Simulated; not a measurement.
## The 1T-SiSTe bilayer (AA) under a gate

Aim: charge, voltage and capacitance of the 1T-SiSTe bilayer (AA) in a field-effect set-up.

Calculated with an electronic-structure code; plane-wave DFT, PBEsol-D3(BJ), built-in PAW, in the first sound run; inputs show where later runs differ.

## (1) Set-up

The cell holds 6 atoms: 2 Te, 2 Si and 2 S. Its edges and angles: a = 3.361 Å, b = 3.361 Å, c = 46.560 Å, α = 90.0°, β = 90.0°, γ = 120.0°. Regions: layer 1: 1T-SiSTe, 3 atoms (1 Te, 1 Si and 1 S); layer 2: 1T-SiSTe, 3 atoms (1 Te, 1 Si and 1 S). Vacuum lies along c.

## (2) Relaxing the slab

The starting cell is a guess, so the in-plane lattice and the atoms are relaxed first, with the slab cut off from its images along the normal.

Input file input.yaml:

```yaml
crystal:
  lattice:
    - [3.3612985, 0.0, 0.0]
    - [-1.68064925, 2.9109698907, 0.0]
    - [0.0, 0.0, 46.5595576959]
  atoms:
    - { symbol: Te, position: [0.6666666667, 0.3333333333, 0.4166706249] }
    - { symbol: Si, position: [0.0, 0.0, 0.4469619706] }
    - { symbol: S, position: [0.3333333333, 0.6666666667, 0.466172359] }
    - { symbol: Te, position: [0.6666666667, 0.3333333333, 0.533827641] }
    - { symbol: Si, position: [0.0, 0.0, 0.5641189866] }
    - { symbol: S, position: [0.3333333333, 0.6666666667, 0.5833293751] }
  periodic: [true, true, false]
kpoints:
  mp_grid: { grid: [12, 12, 1] }
hamiltonian:
  xc: pbesol
  dispersion: d3bj
scf:
  occupations: { method: fermi_dirac, width: 0.05 }
  convergence: { dr2_threshold: 1.0e-09 }
relax:
  f_tol: 0.004
  max_steps: 90
  cell: {}
output:
  write_potential: true
  write_density: true
  volumetric_format: npy
```

Started as:

```console
> dft run input.yaml --threads 4 --pin off --max-ram 12288MiB --backend cpu --events-out ev --progress --plain --runs-dir out
```

Numbers of over 12 decimals in the logs are rounded to 6 here.

Output:

```text
Warning: relax.cell: scf.convergence.dr2_threshold = 1e-9 eV is looser than the 1.90233483025e-10 eV advised for a relaxation that steers and ends on the stress (1e-10 eV for each atom of the cell: 6, times the square of relax.cell.stress_2d_tol = 0.05 N/m over 17.8 Å (the atoms' height at the walk's start and 5 Å past either face), 2.815e-2 GPa, over a crystal's default 0.05). What an SCF threshold leaves in a stress goes as its square root, and in the free energy as the threshold itself, and one threshold admits the most on a small cell: [figures from the program's tests cut] Set scf.convergence.dr2_threshold to 1.90233483025e-10 eV or tighter. [rest of the remark cut]
Engine: dft, aarch64-unknown-linux-gnu
Pseudopotentials: kind: paw
Pseudopotential: Te, paw, valence charge 16, recommended cutoff 420 eV (normal), Te.paw
Pseudopotential: Si, paw, valence charge 4, recommended cutoff 420 eV (normal), Si.paw
Pseudopotential: S, paw, valence charge 6, recommended cutoff 420 eV (normal), S.paw
Functional definition: PBEsol
  exchange = pbesol_x
  correlation = pbesol_c
Crystal: 6 atoms, lattice volume = 455.568 Å³
Basis set: ecut = 420 eV, 9011 PW (Γ), exchange–correlation on 48×48×640 points (8 copies of the dense FFT grid, shifted against one another)
Bands: 32, of which v1, the nominal top of the filled ones, is band 26 counted from 1 (25 counted from 0)
Symmetry: 6 space group operations
Space group: P3m1 (ITA 156), of the structure as read, at distance tolerance 7.7e-5 Å
k-points: 19 of 144 (time reversal used)
Non-local potential: Te, projectors of the file, l = 0: 2, l = 1: 2, l = 2: 2, l = 3: 2
Non-local potential: Si, projectors of the file, l = 0: 2, l = 1: 2, l = 2: 2
Non-local potential: S, projectors of the file, l = 0: 2, l = 1: 2, l = 2: 2
PAW form: soft (Blöchl's): semilocal exchange-correlation on the pseudo side does not see the compensation charge
PAW frozen core: Te, regenerated for the run's functional, and the local potential with it (the file was generated under x = pbe(κ = 0.804, μ = 0.219515), c = pbe(β = 0.066725))
PAW frozen core: Si, regenerated for the run's functional, and the local potential with it (the file was generated under x = pbe(κ = 0.804, μ = 0.219515), c = pbe(β = 0.066725))
PAW frozen core: S, regenerated for the run's functional, and the local potential with it (the file was generated under x = pbe(κ = 0.804, μ = 0.219515), c = pbe(β = 0.066725))
PAW one-centre angular grid: Te, 590 points (default); XC on 64 Gauss nodes
PAW one-centre angular grid: Si, 110 points (default); XC on 64 Gauss nodes
PAW one-centre angular grid: S, 110 points (default); XC on 64 Gauss nodes
Initial density: superposition of atomic densities (neutral atoms: chi_scale 0, normalization atom), corrected by the library's trained network
Initial wavefunctions: pseudopotential atomic-orbital guess
Functional: x = pbesol(κ = 0.804, μ = 0.123457), c = pbesol(β = 0.046)
SCF iter   1: F=—  HF=-16814.483875 eV  |F-HF|=—  |Δ(HF+E_count)|=         —  Δρ=3.03e-3  dr2=2.03e0  ethr=1.77e-3  ⟨swp⟩=18.6  Hψ=5459  notcnv=0
preconditioner: auto → LDOS  [metal: Δε(μ)=0.012 eV  Ē_g=10.252 eV  σ=0.050 eV  W_gap=0.06  n_scr=28 (ndim 8)  ℏωp=9.8 eV  f_vac=0.745  D(μ)=2.43/eV (n_scr^D=14)  β→1.0]
SCF iter   2: F=—  HF=-16814.429529 eV  |F-HF|=—  |Δ(HF+E_count)|=   5.43e-2  Δρ=1.31e-3  dr2=6.28e-2  ethr=1.77e-3  ⟨swp⟩=3.5  Hψ=931  notcnv=0  defer=20
SCF iter   3: F=—  HF=-16814.429856 eV  |F-HF|=—  |Δ(HF+E_count)|=   3.28e-4  Δρ=7.65e-4  dr2=1.07e-2  ethr=1.21e-4  ⟨swp⟩=4.2  Hψ=1377  notcnv=0  defer=21
SCF iter   4: F=—  HF=-16814.428045 eV  |F-HF|=—  |Δ(HF+E_count)|=   1.81e-3  Δρ=2.72e-4  dr2=9.32e-4  ethr=2.05e-5  ⟨swp⟩=3.3  Hψ=1258  notcnv=0  defer=21
SCF iter   5: F=—  HF=-16814.427858 eV  |F-HF|=—  |Δ(HF+E_count)|=   1.87e-4  Δρ=3.57e-5  dr2=2.02e-5  ethr=1.79e-6  ⟨swp⟩=3.3  Hψ=1229  notcnv=0  defer=21
SCF iter   6: F=—  HF=-16814.427843 eV  |F-HF|=—  |Δ(HF+E_count)|=   1.52e-5  Δρ=1.64e-5  dr2=2.29e-6  ethr=3.88e-8  ⟨swp⟩=3.4  Hψ=1414  notcnv=0  defer=21
SCF iter   7: F=—  HF=-16814.427814 eV  |F-HF|=—  |Δ(HF+E_count)|=   2.89e-5  Δρ=3.40e-6  dr2=1.07e-7  ethr=4.41e-9  ⟨swp⟩=2.7  Hψ=1182  notcnv=0  defer=21
SCF iter   8: F=—  HF=-16814.427814 eV  |F-HF|=—  |Δ(HF+E_count)|=   1.66e-7  Δρ=1.08e-6  dr2=4.42e-9  ethr=2.05e-10  ⟨swp⟩=4.1  Hψ=1470  notcnv=0  defer=21
SCF iter   9: F=—  HF=-16814.427814 eV  |F-HF|=—  |Δ(HF+E_count)|=   3.85e-8  Δρ=3.09e-7  dr2=1.22e-9  ethr=1.92e-12  ⟨swp⟩=13.7  Hψ=5450  notcnv=0
SCF iter  10: F=-16814.427814 eV  HF=-16814.427814 eV  |F-HF|=1.51e-9  |Δ(HF+E_count)|=   7.77e-9  Δρ=7.77e-8  dr2=6.79e-11  ethr=1.92e-12  ⟨swp⟩=11.3  Hψ=4444  notcnv=0
SCF 1 converged in 10 iterations: F = -16814.427814 eV  dr2 = 6.79e-11
  greatest PAW one-centre occupation: 0.999 electrons in one spin orbital (limit 2), on the Te atom at site 3 (counted from 0), in its partial waves of l = 2
relax step   1: F+E_penalty+E_count = -16814.42781421 eV  Δ(F+E_penalty+E_count) = +0.000e0 eV  max|allowed force component| = 5.756e0 eV/Å  Δτ_max = 0.0000 Å  P = +38.585 N/m  Ω = 455.568 Å³  fix = [c, alpha, beta]  reactions: c +0.000 N/m  (10 SCF iters, accepted)
Crystal: 6 atoms, lattice volume = 465.294 Å³
Basis set: ecut = 420 eV, 9119 PW (Γ), exchange–correlation on 48×48×640 points (8 copies of the dense FFT grid, shifted against one another)
Initial density: handed on by an earlier stage of this run
Initial wavefunctions: those handed on with the density
iter 1 solved again at ethr=7.48e-4 eV; its pass at ethr=3.10e-3 eV (dr2=3.89e-1 eV) is discarded
SCF iter   1: F=—  HF=-16817.667945 eV  |F-HF|=—  |Δ(HF+E_count)|=         —  Δρ=7.04e-3  dr2=3.91e-1  ethr=7.48e-4  ⟨swp⟩=1.9  Hψ=5251  notcnv=0
preconditioner: auto → LDOS  [metal: Δε(μ)=0.048 eV  Ē_g=9.753 eV  σ=0.050 eV  W_gap=0.23  n_scr=28 (ndim 8)  ℏωp=9.7 eV  f_vac=0.737  D(μ)=2.32/eV (n_scr^D=14)  β→1.0]
SCF iter   2: F=—  HF=-16817.607611 eV  |F-HF|=—  |Δ(HF+E_count)|=   6.03e-2  Δρ=3.24e-3  dr2=1.27e-1  ethr=7.48e-4  ⟨swp⟩=4.6  Hψ=1244  notcnv=0  defer=2
SCF iter   3: F=—  HF=-16817.578345 eV  |F-HF|=—  |Δ(HF+E_count)|=   2.93e-2  Δρ=1.05e-3  dr2=1.49e-2  ethr=2.44e-4  ⟨swp⟩=4.2  Hψ=1266  notcnv=0  defer=4
SCF iter   4: F=—  HF=-16817.576526 eV  |F-HF|=—  |Δ(HF+E_count)|=   1.82e-3  Δρ=3.45e-4  dr2=1.21e-3  ethr=2.86e-5  ⟨swp⟩=2.8  Hψ=1124  notcnv=0  defer=5
SCF iter   5: F=—  HF=-16817.576369 eV  |F-HF|=—  |Δ(HF+E_count)|=   1.57e-4  Δρ=1.24e-4  dr2=3.01e-4  ethr=2.33e-6  ⟨swp⟩=3.2  Hψ=1291  notcnv=0  defer=5
[...]
relax step   3: F+E_penalty+E_count = -16818.36434663 eV  Δ(F+E_penalty+E_count) = -7.881e-1 eV  max|allowed force component| = 9.053e-1 eV/Å  Δτ_max = 0.1939 Å  P = +6.306 N/m  Ω = 464.988 Å³  energy of the carried Pulay correction = -5.049e-4 eV  fix = [c, alpha, beta]  reactions: c +0.000 N/m  (9 SCF iters, accepted)
[...]
relax step   4: F+E_penalty+E_count = -16818.54295007 eV  Δ(F+E_penalty+E_count) = -1.786e-1 eV  max|allowed force component| = 1.816e-1 eV/Å  Δτ_max = 0.2000 Å  P = +2.987 N/m  Ω = 467.680 Å³  energy of the carried Pulay correction = -6.473e-4 eV  fix = [c, alpha, beta]  reactions: c +0.000 N/m  (10 SCF iters, accepted)
[...]
relax step   5: F+E_penalty+E_count = -16818.57301855 eV  Δ(F+E_penalty+E_count) = -3.007e-2 eV  max|allowed force component| = 1.458e-1 eV/Å  Δτ_max = 0.0783 Å  P = +1.496 N/m  Ω = 472.926 Å³  energy of the carried Pulay correction = -9.225e-4 eV  fix = [c, alpha, beta]  reactions: c +0.000 N/m  (9 SCF iters, accepted)
[...]
relax step   6: F+E_penalty+E_count = -16818.57516807 eV  Δ(F+E_penalty+E_count) = -2.150e-3 eV  max|allowed force component| = 2.089e-1 eV/Å  Δτ_max = 0.0373 Å  P = +0.529 N/m  Ω = 478.358 Å³  energy of the carried Pulay correction = -1.204e-3 eV  fix = [c, alpha, beta]  reactions: c +0.000 N/m  (9 SCF iters, accepted)
[...]
relax step   7: F+E_penalty+E_count = -16818.57907175 eV  Δ(F+E_penalty+E_count) = -3.904e-3 eV  max|allowed force component| = 8.403e-2 eV/Å  Δτ_max = 0.0222 Å  P = +0.002 N/m  Ω = 478.192 Å³  energy of the carried Pulay correction = -1.196e-3 eV  fix = [c, alpha, beta]  reactions: c +0.000 N/m  (7 SCF iters, accepted)
[...]
relax step   8: F+E_penalty+E_count = -16818.57968785 eV  Δ(F+E_penalty+E_count) = -6.161e-4 eV  max|allowed force component| = 1.412e-2 eV/Å  Δτ_max = 0.0067 Å  P = -0.050 N/m  Ω = 478.918 Å³  energy of the carried Pulay correction = -1.233e-3 eV  fix = [c, alpha, beta]  reactions: c -0.000 N/m  (7 SCF iters, accepted)
[...]
relax step   9: F+E_penalty+E_count = -16818.57973430 eV  Δ(F+E_penalty+E_count) = -4.645e-5 eV  max|allowed force component| = 1.958e-3 eV/Å  Δτ_max = 0.0028 Å  P = -0.008 N/m  Ω = 478.713 Å³  energy of the carried Pulay correction = -1.222e-3 eV  fix = [c, alpha, beta]  reactions: c -0.000 N/m  (6 SCF iters, accepted)
Initial wavefunctions: pseudopotential atomic-orbital guess (no wavefunctions were taken with the density)
iter 1 solved again at ethr=3.87e-7 eV; its pass at ethr=3.10e-3 eV (dr2=2.01e-4 eV) is discarded
SCF iter   1: F=—  HF=-16818.578064 eV  |F-HF|=—  |Δ(HF+E_count)|=         —  Δρ=1.25e-4  dr2=1.92e-6  ethr=3.87e-7  ⟨swp⟩=5.5  Hψ=7586  notcnv=0
preconditioner: auto → LDOS  [metal: Δε(μ)=0.080 eV  Ē_g=9.152 eV  σ=0.050 eV  W_gap=0.36  n_scr=26 (ndim 8)  ℏωp=9.6 eV  f_vac=0.718  D(μ)=1.78/eV (n_scr^D=12)  β→1.0]
SCF iter   2: F=—  HF=-16818.580869 eV  |F-HF|=—  |Δ(HF+E_count)|=   2.81e-3  Δρ=6.42e-6  dr2=2.99e-7  ethr=3.69e-9  ⟨swp⟩=4.4  Hψ=1658  notcnv=0
SCF iter   3: F=—  HF=-16818.580863 eV  |F-HF|=—  |Δ(HF+E_count)|=   6.19e-6  Δρ=2.65e-6  dr2=4.54e-8  ethr=5.75e-10  ⟨swp⟩=2.9  Hψ=1256  notcnv=0
SCF iter   4: F=—  HF=-16818.580869 eV  |F-HF|=—  |Δ(HF+E_count)|=   5.59e-6  Δρ=5.14e-7  dr2=2.29e-9  ethr=8.74e-11  ⟨swp⟩=2.7  Hψ=1257  notcnv=0
SCF iter   5: F=—  HF=-16818.580869 eV  |F-HF|=—  |Δ(HF+E_count)|=   4.12e-7  Δρ=2.49e-7  dr2=1.11e-9  ethr=1.92e-12  ⟨swp⟩=18.8  Hψ=5826  notcnv=0
SCF iter   6: F=-16818.580869 eV  HF=-16818.580869 eV  |F-HF|=7.91e-9  |Δ(HF+E_count)|=   2.93e-8  Δρ=6.03e-8  dr2=6.24e-11  ethr=1.92e-12  ⟨swp⟩=9.9  Hψ=3869  notcnv=0
SCF 10 converged in 6 iterations: F = -16818.580869 eV  dr2 = 6.24e-11
relax step  10: F+E_penalty+E_count = -16818.58086924 eV  Δ(F+E_penalty+E_count) = -1.135e-3 eV  max|allowed force component| = 1.941e-3 eV/Å  Δτ_max = 0.0000 Å  P = -0.007 N/m  Ω = 478.713 Å³  fix = [c, alpha, beta]  reactions: c -0.000 N/m  stress off target by 7.36e-3 N/m on what of the cell is left free  SCF on the basis re-selected at this cell (its energy is not comparable with the rows above)  (6 SCF iters)
basis re-selected at this cell: Δ(F+E_penalty+E_count) = -1.135e-3 eV, ΔP = +0.001 N/m vs the last step (what re-selecting the basis moved, of the pressure what is left beyond the Pulay correction that the steps carried, after the strain that the cell walked since its last selection, with what the two solves' SCF thresholds leave and, on support functions, any second-order correction that the steps lacked; it is no m [...]
WARN: The output density's exchange-correlation potential varies sharply where the density is thin. Do not read a vacuum level from v_tot or v_xc, or from such a field of the output density. On a cell that repeats whose density bears no net charge and no dipole along the vacuum's axis use v_es (v_loc + v_h of the components); under efield.dipole_correction with no amplitude use v_es + v_field, which holds any externa [...]
SCF converged after 6 iterations
Free energy (F): -16818.580869 eV
Harris-Foulkes:  -16818.580869 eV  (|F-HF|=7.91e-9)
Internal energy: -16818.564884 eV  (E = F + TS)
E sigma→0 (E₀):  -16818.572876 eV
Entropy (-TS):   -0.015986 eV (-2.664 meV/atom)
Fermi energy:    -4.599731 eV
--- Per-component energies (eV) ---
  E_band       = -1184.739726
  E_kinetic    = 663.393882
  E_local      = -188911.635678  (includes V_loc(G=0)·N_el)
  E_nonlocal   = -508.976917
  E_hartree    = 94414.427852
  E_xc         = -551.980791
  E_vxc        = -481.573226  (∫ρ·V_xc dr)
  E_paw        = -11334.886105  (= ΣΔE_a)
  E_vpaw       = -774.804504  (= ΣTr[D̂ρ^β])
  E_aug_tail   = -0.000322  (compensation charges beyond the density's cutoff)
  E_ewald      = 89411.907241
  E_disp       = -1.750696  (pairwise vdW)
  E_core_change = 0.936650  (= ΣΔE_core)
  E_smearing   = -0.015986  (= −TS)
  E_closure    = -0.000000  (closes the sum)
  Σ components = -16818.580869   (vs F -16818.580869, Δ=0.00e0)
--- Forces (eV/Å), atoms counted from 1 ---
  atom   1  Te    -0.00000000    -0.00000000    -0.00194051
  atom   2  Si    -0.00000000    -0.00000000     0.00047128
  atom   3  S      0.00000000    -0.00000000    -0.00183345
  atom   4  Te     0.00000000    -0.00000000     0.00101832
  atom   5  Si    -0.00000000     0.00000000     0.00081212
  atom   6  S     -0.00000000    -0.00000000     0.00147367
  max |Σ_I F_I| component: 1.43e-6 eV/Å
--- 2D stress c σ (N/m, compression-positive) ---
       -0.007361       0.000000      -0.000000
        0.000000      -0.007361       0.000000
       -0.000000       0.000000      -0.000000
  P = ½ c Tr σ = -0.0074 N/m
--- Band table (eV; the first three rows and the last of 19) ---
  k-point 0: bands = [... 22 lower, -4.0282, -4.0282, -3.9313, -3.9313, -3.6161, -3.1983, -1.3731, -1.1676, ... 2 higher]
  k-point 1: bands = [... 22 lower, -4.8499, -4.7374, -4.1124, -4.0187, -3.0849, -2.8101, -1.4472, -1.2923, ... 2 higher]
  k-point 2: bands = [... 22 lower, -6.2957, -6.0726, -4.4183, -4.2948, -3.1153, -2.8519, -1.5445, -1.0718, ... 2 higher]
  k-point 18: bands = [... 22 lower, -7.7504, -7.0020, -6.9796, -6.2790, -4.6148, -3.8827, -1.3634, -0.6466, ... 2 higher]
  the weakly bound empty levels are not read free of the cell's end (no_gap_told)
--- Relaxed structure (9 steps of the walk, 9 accepted, 1 SCFs on fresh bases) ---
  F+E_penalty+E_count = -16818.58086924 eV   max|allowed force component| = 1.941e-3 eV/Å   (the final SCF, on the basis selected at the relaxed cell)
  cell:  # Å, volume = 478.7128 Å³
    - [3.445623, 0, 0]
    - [-1.722812, 2.983997, 0]
    - [0, 0, 46.5595576959]
  atoms:
    - { symbol: Te, position: [0.666667, 0.333333, 0.402761] }
    - { symbol: Si, position: [0, 0, 0.440601] }
    - { symbol: S, position: [0.333333, 0.666667, 0.467321] }
    - { symbol: Te, position: [0.666667, 0.333333, 0.532477] }
    - { symbol: Si, position: [0, 0, 0.570577] }
    - { symbol: S, position: [0.333333, 0.666667, 0.597344] }
```

Run time: 66 s. Hardware: 4 threads of Arm Neoverse V2, shared host; peak memory 0.87 GiB; 4.3 min of CPU time.

Relaxation path:

| step | energy less that of the first step (eV) | largest force component (eV/Å) | volume (Å³) |
| --- | --- | --- | --- |
| 1 | 0.0000 | 5.7556 | 455.57 |
| 2 | -3.1485 | 2.8637 | 465.29 |
| 3 | -3.9365 | 0.9053 | 464.99 |
| 4 | -4.1151 | 0.1816 | 467.68 |
| 5 | -4.1452 | 0.1458 | 472.93 |
| 6 | -4.1474 | 0.2089 | 478.36 |
| 7 | -4.1513 | 0.0840 | 478.19 |
| 8 | -4.1519 | 0.0141 | 478.92 |
| 9 | -4.1519 | 0.0020 | 478.71 |
| 10* | -4.1531 | 0.0019 | 478.71 |

Relaxation steps marked * repeat the geometry before them on a plane-wave basis chosen anew for their cell, so energy and pressure can jump there.

Forces are held to the 6 operations that the run works with; a distortion that breaks them can't arise in this run.

| cell as run | before | after | change |
| --- | --- | --- | --- |
| a (Å) | 3.361 | 3.446 | +2.5 % |
| b (Å) | 3.361 | 3.446 | +2.5 % |

The atoms that moved most (Å, along periodic axes as changes of fractional coordinates times the final cell, across vacuum about the mean position):

```csv
atom,dx,dy,dz,length
S6,0.000,0.000,0.653,0.653
Te1,0.000,0.000,-0.648,0.648
Si5,0.000,0.000,0.301,0.301
Si2,0.000,0.000,-0.296,0.296
Te4,0.000,0.000,-0.063,0.063
S3,0.000,0.000,0.053,0.053
```

Final coordinates:

```xyz
6
Lattice="3.4456 0.0000 0.0000 -1.7228 2.9840 0.0000 0.0000 0.0000 46.5596" Properties=species:S:1:pos:R:3
Te    1.7228    0.9947   18.7524
Si    0.0000    0.0000   20.5142
S     0.0000    1.9893   21.7583
Te    1.7228    0.9947   24.7919
Si    0.0000    0.0000   26.5658
S     0.0000    1.9893   27.8121
```

Numbers from this step:

```yaml
energy_at_zero_smearing: -16818.5729 eV
```

The lattice constant a goes from 3.361 to 3.446 Å.

(Part 1 of 3 ends here.)

[Logs are printed without paths, hosts, clocks, repeated set-up lines and the standing remarks that a program may print on its own settings, such as how far it seeks lower states.]

[Hosts, paths, dates, database ids (printed as entryN), source tags and the programs' standing remarks are cut or masked in the printed files.]

[Maps of the electrostatic potential energy from the program leave out the sawtooth potential of an applied field or a dipole correction, so their vacuum need not be flat; planar profiles and work functions include it.]
